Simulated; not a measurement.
# How much does H in Mo(100), 2x2 scatter?, part 2 of 3

Wanted: the reflection from a plane of defects, H in Mo(100), 2x2, and the resistivity it implies.

unnamed code; plane-wave DFT, PBE, PAW files; ballistic transport by layer matching (Landauer), zero bias; PAW set soft_1 (the session's first sound run).

So far, resistivity per at.% scaled from this dense plane, with the factor 3/4 for isotropic scattering (µΩ cm): step 3 (resistance at ideal sites) 0.606.

### Step 4. Relaxing the neighbours

The neighbours of the defect are let go while the lead's layers stay on their sites, since a lead must repeat to 0.01 Å.

This step: plane-wave DFT, PBE, PAW files; relaxation with the lead's layers held; PAW set soft_1.

input.yaml

```yaml
crystal:
  lattice:
    - [6.294, 0.0, 0.0]
    - [0.0, 6.294, 0.0]
    - [0.0, 0.0, 28.323]
  atoms:
    - { symbol: Mo, position: [0.0, 0.0, 0.0277777778] }
    - { symbol: Mo, position: [0.0, 0.5, 0.0277777778] }
    - { symbol: Mo, position: [0.5, 0.0, 0.0277777778] }
    - { symbol: Mo, position: [0.5, 0.5, 0.0277777778] }
    - { symbol: Mo, position: [0.25, 0.25, 0.0833333333] }
    - { symbol: Mo, position: [0.25, 0.75, 0.0833333333] }
    - { symbol: Mo, position: [0.75, 0.25, 0.0833333333] }
    - { symbol: Mo, position: [0.75, 0.75, 0.0833333333] }
    - { symbol: Mo, position: [0.0, 0.0, 0.1388888889] }
    - { symbol: Mo, position: [0.0, 0.5, 0.1388888889] }
    - { symbol: Mo, position: [0.5, 0.0, 0.1388888889] }
    - { symbol: Mo, position: [0.5, 0.5, 0.1388888889] }
    - { symbol: Mo, position: [0.25, 0.25, 0.1944444444] }
    - { symbol: Mo, position: [0.25, 0.75, 0.1944444444] }
    - { symbol: Mo, position: [0.75, 0.25, 0.1944444444] }
    - { symbol: Mo, position: [0.75, 0.75, 0.1944444444] }
    - { symbol: Mo, position: [0.0, 0.0, 0.25] }
    - { symbol: Mo, position: [0.0, 0.5, 0.25] }
    - { symbol: Mo, position: [0.5, 0.0, 0.25] }
    - { symbol: Mo, position: [0.5, 0.5, 0.25] }
    - { symbol: Mo, position: [0.25, 0.25, 0.3055555556] }
    - { symbol: Mo, position: [0.25, 0.75, 0.3055555556] }
    - { symbol: Mo, position: [0.75, 0.25, 0.3055555556] }
    - { symbol: Mo, position: [0.75, 0.75, 0.3055555556] }
    - { symbol: Mo, position: [0.0, 0.0, 0.3611111111] }
    - { symbol: Mo, position: [0.0, 0.5, 0.3611111111] }
    - { symbol: Mo, position: [0.5, 0.0, 0.3611111111] }
    - { symbol: Mo, position: [0.5, 0.5, 0.3611111111] }
    - { symbol: Mo, position: [0.25, 0.25, 0.4166666667] }
    - { symbol: Mo, position: [0.25, 0.75, 0.4166666667] }
    - { symbol: Mo, position: [0.75, 0.25, 0.4166666667] }
    - { symbol: Mo, position: [0.75, 0.75, 0.4166666667] }
    - { symbol: Mo, position: [0.0, 0.0, 0.4722222222] }
    - { symbol: Mo, position: [0.0, 0.5, 0.4722222222] }
    - { symbol: Mo, position: [0.5, 0.0, 0.4722222222] }
    - { symbol: Mo, position: [0.5, 0.5, 0.4722222222] }
    - { symbol: Mo, position: [0.25, 0.25, 0.5277777778] }
    - { symbol: Mo, position: [0.25, 0.75, 0.5277777778] }
    - { symbol: Mo, position: [0.75, 0.25, 0.5277777778] }
    - { symbol: Mo, position: [0.75, 0.75, 0.5277777778] }
    - { symbol: Mo, position: [0.0, 0.0, 0.5833333333] }
    - { symbol: Mo, position: [0.0, 0.5, 0.5833333333] }
    - { symbol: Mo, position: [0.5, 0.0, 0.5833333333] }
    - { symbol: Mo, position: [0.5, 0.5, 0.5833333333] }
    - { symbol: Mo, position: [0.25, 0.25, 0.6388888889] }
    - { symbol: Mo, position: [0.25, 0.75, 0.6388888889] }
    - { symbol: Mo, position: [0.75, 0.25, 0.6388888889] }
    - { symbol: Mo, position: [0.75, 0.75, 0.6388888889] }
    - { symbol: Mo, position: [0.0, 0.0, 0.6944444444] }
    - { symbol: Mo, position: [0.0, 0.5, 0.6944444444] }
    - { symbol: Mo, position: [0.5, 0.0, 0.6944444444] }
    - { symbol: Mo, position: [0.5, 0.5, 0.6944444444] }
    - { symbol: H, position: [0.5, 0.5, 0.5277777778] }
    - { symbol: Mo, position: [0.25, 0.25, 0.75] }
    - { symbol: Mo, position: [0.25, 0.75, 0.75] }
    - { symbol: Mo, position: [0.75, 0.25, 0.75] }
    - { symbol: Mo, position: [0.75, 0.75, 0.75] }
    - { symbol: Mo, position: [0.0, 0.0, 0.8055555556] }
    - { symbol: Mo, position: [0.0, 0.5, 0.8055555556] }
    - { symbol: Mo, position: [0.5, 0.0, 0.8055555556] }
    - { symbol: Mo, position: [0.5, 0.5, 0.8055555556] }
    - { symbol: Mo, position: [0.25, 0.25, 0.8611111111] }
    - { symbol: Mo, position: [0.25, 0.75, 0.8611111111] }
    - { symbol: Mo, position: [0.75, 0.25, 0.8611111111] }
    - { symbol: Mo, position: [0.75, 0.75, 0.8611111111] }
    - { symbol: Mo, position: [0.0, 0.0, 0.9166666667] }
    - { symbol: Mo, position: [0.0, 0.5, 0.9166666667] }
    - { symbol: Mo, position: [0.5, 0.0, 0.9166666667] }
    - { symbol: Mo, position: [0.5, 0.5, 0.9166666667] }
    - { symbol: Mo, position: [0.25, 0.25, 0.9722222222] }
    - { symbol: Mo, position: [0.25, 0.75, 0.9722222222] }
    - { symbol: Mo, position: [0.75, 0.25, 0.9722222222] }
    - { symbol: Mo, position: [0.75, 0.75, 0.9722222222] }
kpoints:
  mp_grid: { grid: [4, 4, 1] }
hamiltonian:
  xc: pbe
  pseudopotentials: { kind: paw, paw: { folder: soft_1 } }
scf:
  occupations: { method: fermi_dirac, width: 0.1 }
relax:
  f_tol: 0.03
  max_steps: 40
  constraints:
    - { sites: [0, 1, 2, 3, 4, 5, 6, 7, 8, 9, 10, 11, 12, 13, 14, 15, 16, 17, 18, 19, 53, 54, 55, 56, 57, 58, 59, 60, 61, 62, 63, 64, 65, 66, 67, 68, 69, 70, 71, 72] }
```

Started as:

```console
$ dft run input.yaml --threads 4 --pin off --max-ram 15360MiB --backend cpu --events-out ev --progress --plain --runs-dir out
```

Numbers of over 12 decimals in the logs are rounded to 6 here.

The program printed:

```text
Warning: crystal.symmetry: narrowed to the stabiliser of the relax constraints — unitary ops 16 → 8; lowered at sites 20, 21, 22, 23, 53, 54, 55, 56 (the operations that carried what is held of a site onto what its image site leaves free; the constrained walk keeps no symmetry that its constraints do not admit)
[...]
Crystal: 73 atoms, lattice volume = 1122.000 Å³
Basis set: ecut = 420 eV, 21955 PW (Γ), exchange–correlation on 90×90×384 points (8 copies of the dense FFT grid, shifted against one another)
Bands: 606, of which v1, the nominal top of the filled ones, is band 505 counted from 1 (504 counted from 0)
Symmetry: 8 space group operations
k-points: 6 of 16
[...]
SCF iter   1: F=—  HF=-356895.677104 eV  |F-HF|=—  |Δ(HF+E_count)|=         —  Δρ=1.07e-1  dr2=1.28e2  ethr=3.10e-3  ⟨swp⟩=4.7  Hψ=11258  notcnv=0
[...]
SCF iter   6: F=-356850.760870 eV  HF=-356850.760877 eV  |F-HF|=6.52e-6  |Δ(HF+E_count)|=   7.61e-5  Δρ=2.83e-5  dr2=1.10e-5  ethr=2.23e-9  ⟨swp⟩=2.2  Hψ=12582  notcnv=0
SCF 1 converged in 6 iterations: F = -356850.760870 eV  dr2 = 1.10e-5
[...]
relax step   1: F+E_penalty+E_count = -356850.76087032 eV  Δ(F+E_penalty+E_count) = +0.000e0 eV  max|allowed force component| = 4.024e0 eV/Å  Δτ_max = 0.0000 Å  (6 SCF iters, dr2 threshold 2.25e-5 eV, accepted)
[...]
iter 1 solved again at ethr=5.56e-4 eV; its pass at ethr=3.10e-3 eV (dr2=5.61e0 eV) is discarded
[...]
SCF iter   6: F=-356851.202336 eV  HF=-356851.202337 eV  |F-HF|=7.82e-7  |Δ(HF+E_count)|=   5.74e-6  Δρ=8.08e-6  dr2=1.19e-6  ethr=6.18e-9  ⟨swp⟩=1.3  Hψ=8802  notcnv=0
SCF 2 converged in 6 iterations: F = -356851.202336 eV  dr2 = 1.19e-6
relax step   2: F+E_penalty+E_count = -356851.20233581 eV  Δ(F+E_penalty+E_count) = -4.415e-1 eV  max|allowed force component| = 5.726e-1 eV/Å  Δτ_max = 0.1840 Å  (6 SCF iters, dr2 threshold 1.00e-4 eV, accepted)
SCF iter   1: F=—  HF=-356851.437215 eV  |F-HF|=—  |Δ(HF+E_count)|=         —  Δρ=4.80e-3  dr2=8.29e-1  ethr=1.19e-3  ⟨swp⟩=9.8  Hψ=10797  notcnv=0
[...]
SCF iter   6: F=-356851.392405 eV  HF=-356851.392405 eV  |F-HF|=3.56e-7  |Δ(HF+E_count)|=   2.23e-6  Δρ=5.45e-6  dr2=5.30e-7  ethr=2.03e-9  ⟨swp⟩=3.8  Hψ=8161  notcnv=0
SCF 3 converged in 6 iterations: F = -356851.392405 eV  dr2 = 5.30e-7
relax step   3: F+E_penalty+E_count = -356851.39240483 eV  Δ(F+E_penalty+E_count) = -1.901e-1 eV  max|allowed force component| = 2.707e-1 eV/Å  Δτ_max = 0.0557 Å  (6 SCF iters, dr2 threshold 2.05e-5 eV, accepted)
[...]
relax step   4: F+E_penalty+E_count = -356851.40933575 eV  Δ(F+E_penalty+E_count) = -1.693e-2 eV  max|allowed force component| = 1.373e-1 eV/Å  Δτ_max = 0.0185 Å  (6 SCF iters, dr2 threshold 4.58e-6 eV, accepted)
[...]
relax step   5: F+E_penalty+E_count = -356851.41114661 eV  Δ(F+E_penalty+E_count) = -1.811e-3 eV  max|allowed force component| = 2.798e-2 eV/Å  Δτ_max = 0.0069 Å  (6 SCF iters, dr2 threshold 4.21e-6 eV, accepted)
[...]
SCF iter   6: F=-356851.411147 eV  HF=-356851.411147 eV  |F-HF|=0.00e0  |Δ(HF+E_count)|=    0.00e0  Δρ=2.71e-8  dr2=3.60e-12  ethr=1.00e-12  ⟨swp⟩=1.0  Hψ=7296  notcnv=0
SCF 6 converged in 6 iterations: F = -356851.411147 eV  dr2 = 3.60e-12
relax step   6: F+E_penalty+E_count = -356851.41114661 eV  Δ(F+E_penalty+E_count) = -2.328e-10 eV  max|allowed force component| = 2.798e-2 eV/Å  Δτ_max = 0.0000 Å  (6 SCF iters, accepted)
SCF converged after 6 iterations
Free energy (F): -356851.411147 eV
[...]
Internal energy: -356849.759715 eV  (E = F + TS)
E sigma→0 (E₀):  -356850.585431 eV
Entropy (-TS):   -1.651432 eV (-22.622 meV/atom)
Fermi energy:    21.136236 eV
[...]
--- Forces (eV/Å), atoms counted from 1 ---
  atom   1  Mo     0.00000000    -0.00000000     0.00340529
  atom   2  Mo     0.00000000    -0.00000000     0.00366114
  atom   3  Mo     0.00000000    -0.00000000     0.00366114
  atom   4  Mo     0.00000000     0.00000000     0.00435360
  atom   5  Mo    -0.00323154    -0.00323154    -0.00305259
  atom   6  Mo    -0.00323154     0.00323154    -0.00305259
  atom   7  Mo     0.00323154    -0.00323154    -0.00305259
  atom   8  Mo     0.00323154     0.00323154    -0.00305259
  atom   9  Mo    -0.00000000     0.00000000    -0.00859906
  atom  10  Mo     0.00000000     0.00000000     0.00966468
  atom  11  Mo     0.00000000    -0.00000000     0.00966468
  atom  12  Mo    -0.00000000     0.00000000    -0.00685251
  atom  13  Mo    -0.01111965    -0.01111965    -0.04669792
  atom  14  Mo    -0.01111965     0.01111965    -0.04669792
  atom  15  Mo     0.01111965    -0.01111965    -0.04669792
  atom  16  Mo     0.01111965     0.01111965    -0.04669792
  atom  17  Mo    -0.00000000     0.00000000    -0.14182417
  atom  18  Mo    -0.00000000     0.00000000    -0.10197667
  atom  19  Mo    -0.00000000     0.00000000    -0.10197667
  atom  20  Mo    -0.00000000     0.00000000    -0.16590329
  atom  21  Mo     0.00760127     0.00760127     0.00862420
  atom  22  Mo     0.00760127    -0.00760127     0.00862420
  atom  23  Mo    -0.00760127     0.00760127     0.00862420
  atom  24  Mo    -0.00760127    -0.00760127     0.00862420
  atom  25  Mo    -0.00000000    -0.00000000    -0.00482991
  atom  26  Mo     0.00000000    -0.00000000     0.00038944
  atom  27  Mo    -0.00000000    -0.00000000     0.00038944
  atom  28  Mo    -0.00000000    -0.00000000    -0.02797950
  atom  29  Mo    -0.00334764    -0.00334764     0.00190070
  atom  30  Mo    -0.00334764     0.00334764     0.00190070
  atom  31  Mo     0.00334764    -0.00334764     0.00190070
  atom  32  Mo     0.00334764     0.00334764     0.00190070
  atom  33  Mo     0.00000000     0.00000000     0.00910438
  atom  34  Mo     0.00000000     0.00000000    -0.00231316
  atom  35  Mo    -0.00000000     0.00000000    -0.00231316
  atom  36  Mo    -0.00000000    -0.00000000    -0.01147923
  atom  37  Mo     0.00097595     0.00097595    -0.00169197
  atom  38  Mo     0.00097595    -0.00097595    -0.00169197
  atom  39  Mo    -0.00097595     0.00097595    -0.00169197
  atom  40  Mo    -0.00097595    -0.00097595    -0.00169197
[...]
atom  62  Mo    -0.01127774    -0.01127774    -0.00544153
  atom  63  Mo    -0.01127774     0.01127774    -0.00544153
  atom  64  Mo     0.01127774    -0.01127774    -0.00544153
  atom  65  Mo     0.01127774     0.01127774    -0.00544153
  atom  66  Mo     0.00000000     0.00000000     0.01169158
  atom  67  Mo    -0.00000000     0.00000000    -0.00621892
  atom  68  Mo    -0.00000000     0.00000000    -0.00621892
  atom  69  Mo     0.00000000     0.00000000     0.01054606
  atom  70  Mo    -0.00314035    -0.00314035    -0.00325076
  atom  71  Mo    -0.00314035     0.00314035    -0.00325076
  atom  72  Mo     0.00314035    -0.00314035    -0.00325076
  atom  73  Mo     0.00314035     0.00314035    -0.00325076
  max |Σ_I F_I| component: 1.44e-6 eV/Å
--- Relaxed structure (6 steps of the walk, 6 accepted, 0 SCFs on fresh bases) ---
  F+E_penalty+E_count = -356851.41114661 eV   max|allowed force component| = 2.798e-2 eV/Å
  atoms:
    - { symbol: Mo, position: [0.0, 0.0, 0.027778] }
    - { symbol: Mo, position: [0.0, 0.5, 0.027778] }
    - { symbol: Mo, position: [0.5, 0.0, 0.027778] }
    - { symbol: Mo, position: [0.5, 0.5, 0.027778] }
    - { symbol: Mo, position: [0.25, 0.25, 0.083333] }
    - { symbol: Mo, position: [0.25, 0.75, 0.083333] }
    - { symbol: Mo, position: [0.75, 0.25, 0.083333] }
    - { symbol: Mo, position: [0.75, 0.75, 0.083333] }
    - { symbol: Mo, position: [0.0, 0.0, 0.138889] }
    - { symbol: Mo, position: [0.0, 0.5, 0.138889] }
    - { symbol: Mo, position: [0.5, 0.0, 0.138889] }
    - { symbol: Mo, position: [0.5, 0.5, 0.138889] }
    - { symbol: Mo, position: [0.25, 0.25, 0.194444] }
    - { symbol: Mo, position: [0.25, 0.75, 0.194444] }
    - { symbol: Mo, position: [0.75, 0.25, 0.194444] }
    - { symbol: Mo, position: [0.75, 0.75, 0.194444] }
    - { symbol: Mo, position: [0.0, 0.0, 0.250000] }
    - { symbol: Mo, position: [0.0, 0.5, 0.250000] }
    - { symbol: Mo, position: [0.5, 0.0, 0.250000] }
    - { symbol: Mo, position: [0.5, 0.5, 0.250000] }
    - { symbol: Mo, position: [0.249783, 0.249783, 0.305096] }
    - { symbol: Mo, position: [0.249783, 0.750217, 0.305096] }
    - { symbol: Mo, position: [0.750217, 0.249783, 0.305096] }
    - { symbol: Mo, position: [0.750217, 0.750217, 0.305096] }
    - { symbol: Mo, position: [-3.242255167725592e-19, 0.0, 0.360740] }
    - { symbol: Mo, position: [-5.030397660523426e-19, 0.5, 0.360536] }
    - { symbol: Mo, position: [0.5, 0, 0.360536] }
    - { symbol: Mo, position: [0.5, 0.5, 0.359706] }
    - { symbol: Mo, position: [0.248591, 0.248591, 0.415727] }
    - { symbol: Mo, position: [0.248591, 0.751409, 0.415727] }
    - { symbol: Mo, position: [0.751409, 0.248591, 0.415727] }
    - { symbol: Mo, position: [0.751409, 0.751409, 0.415727] }
    - { symbol: Mo, position: [-1.4089905529183113e-19, 0, 0.472061] }
    - { symbol: Mo, position: [-5.208009832828258e-19, 0.5, 0.471627] }
    - { symbol: Mo, position: [0.5, 0, 0.471627] }
    - { symbol: Mo, position: [0.5, 0.5, 0.466000] }
    - { symbol: Mo, position: [0.249490, 0.249490, 0.527608] }
    - { symbol: Mo, position: [0.249490, 0.750510, 0.527608] }
    - { symbol: Mo, position: [0.750510, 0.249490, 0.527608] }
    - { symbol: Mo, position: [0.750510, 0.750510, 0.527608] }
[...]
- { symbol: H, position: [0.5, 0.5, 0.527608] }
[...]
- { symbol: Mo, position: [0.25, 0.25, 0.861111] }
    - { symbol: Mo, position: [0.25, 0.75, 0.861111] }
    - { symbol: Mo, position: [0.75, 0.25, 0.861111] }
    - { symbol: Mo, position: [0.75, 0.75, 0.861111] }
    - { symbol: Mo, position: [0.0, 0.0, 0.916667] }
    - { symbol: Mo, position: [0.0, 0.5, 0.916667] }
    - { symbol: Mo, position: [0.5, 0.0, 0.916667] }
    - { symbol: Mo, position: [0.5, 0.5, 0.916667] }
    - { symbol: Mo, position: [0.25, 0.25, 0.972222] }
    - { symbol: Mo, position: [0.25, 0.75, 0.972222] }
    - { symbol: Mo, position: [0.75, 0.25, 0.972222] }
    - { symbol: Mo, position: [0.75, 0.75, 0.972222] }
```

Elapsed: 7 min, on 4 threads of Intel Xeon Platinum 8559C (Emerald Rapids), shared host; peak memory 8.8 GiB.

Relaxation path:

| step | energy less that of the first step (eV) | largest force component (eV/Å) |
| --- | --- | --- |
| 1 | 0.0000 | 4.0242 |
| 2 | -0.4415 | 0.5726 |
| 3 | -0.6315 | 0.2707 |
| 4 | -0.6485 | 0.1373 |
| 5 | -0.6503 | 0.0280 |
| 6 | -0.6503 | 0.0280 |

The atoms that moved most (Å):

| atom | dx | dy | dz | length |
| --- | --- | --- | --- | --- |
| Mo36 | 0.000 | 0.000 | -0.176 | 0.176 |
| Mo44 | 0.000 | 0.000 | 0.167 | 0.167 |
| Mo28 | 0.000 | 0.000 | -0.040 | 0.040 |
| Mo52 | 0.000 | 0.000 | 0.032 | 0.032 |
| Mo29 | -0.009 | -0.009 | -0.027 | 0.029 |
| Mo30 | -0.009 | 0.009 | -0.027 | 0.029 |
| Mo31 | 0.009 | -0.009 | -0.027 | 0.029 |
| Mo32 | 0.009 | 0.009 | -0.027 | 0.029 |

This step gave:

```yaml
free_energy: -356851.4111 eV
energy_at_zero_smearing: -356850.5854 eV
```

The largest force component on a free atom ends at 0.028 eV/Å, under the tolerance of 0.03, after 6 steps.

(Continued in part 3 of 3.)

[Logs are printed without paths, hosts, clocks, repeated set-up lines and the standing remarks that a program may print on its own settings, such as how far it seeks lower states.]

[Hosts, paths, dates, database ids (printed as entryN), source tags and the programs' standing remarks are cut or masked in the printed files.]
